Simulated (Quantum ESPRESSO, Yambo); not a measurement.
An input for Quantum ESPRESSO 7.5 (HfTe2 (2H monolayer)):

```
&control
  calculation = 'bands'
  prefix = 'x'
  outdir = 'o'
  pseudo_dir = 'pseudo'
/
&system
  ibrav = 0
  nat = 3
  ntyp = 2
  ecutwfc = 88.0
  nbnd = 72
  force_symmorphic = .true.
  noncolin = .true.
  lspinorb = .true.
/
&electrons
  conv_thr = 1e-9
  electron_maxstep = 80
  diago_full_acc = .true.
  diago_thr_init = 5e-6
/
ATOMIC_SPECIES
  Hf 178.49 Hf.upf
  Te 127.6 Te.upf
CELL_PARAMETERS angstrom
  3.9247833310 0.0000000002 0.0000000000
  -1.9623916657 3.3989620689 0.0000000000
  0.0000000000 0.0000000000 17.0000000000
ATOMIC_POSITIONS crystal
  Hf 0.3333333333 0.6666666667 0.5000000000
  Te 0.6666666667 0.3333333333 0.6085994027
  Te 0.6666666667 0.3333333333 0.3914005973
K_POINTS crystal
  25
  0.00000000 0.00000000 0.00000000 1
  0.06250000 0.00000000 0.00000000 1
  0.12500000 0.00000000 0.00000000 1
  0.18750000 0.00000000 0.00000000 1
  0.25000000 0.00000000 0.00000000 1
  0.31250000 0.00000000 0.00000000 1
  0.37500000 0.00000000 0.00000000 1
  0.43750000 0.00000000 0.00000000 1
  0.50000000 0.00000000 0.00000000 1
  0.47916667 0.04166667 0.00000000 1
  0.45833333 0.08333333 0.00000000 1
  0.43750000 0.12500000 0.00000000 1
  0.41666666 0.16666666 0.00000000 1
  0.39583333 0.20833333 0.00000000 1
  0.37500000 0.25000000 0.00000000 1
  0.35416666 0.29166666 0.00000000 1
  0.33333333 0.33333333 0.00000000 1
  0.29166666 0.29166666 0.00000000 1
  0.25000000 0.25000000 0.00000000 1
  0.20833333 0.20833333 0.00000000 1
  0.16666666 0.16666666 0.00000000 1
  0.12500000 0.12500000 0.00000000 1
  0.08333333 0.08333333 0.00000000 1
  0.04166667 0.04166667 0.00000000 1
  0.00000000 0.00000000 0.00000000 1
```

```sh
OMP_NUM_THREADS=1 mpirun -n 4 pw.x -nk 4 -in pw.in > pw.out
```

Estimate wall time and host memory on 4 MPI ranks of Arm Neoverse V1, shared host.

It took 1.9 min; on shared hardware allow 56 s to 3.8 min. Peak host memory was 1.7 GiB.

[Paths, hosts, dates, memory and timing lines, banners, echoed tables and standing remarks are left out of the program output.]

[Logs are printed without paths, hosts, clocks, repeated set-up lines and the standing remarks that a program may print on its own settings, such as how far it seeks lower states.]

[Runs of the session that timed out or met a known fault of the program may be left out.]

[Hosts, paths, dates, database ids (printed as entryN), source tags and the programs' standing remarks are cut or masked in the printed files.]
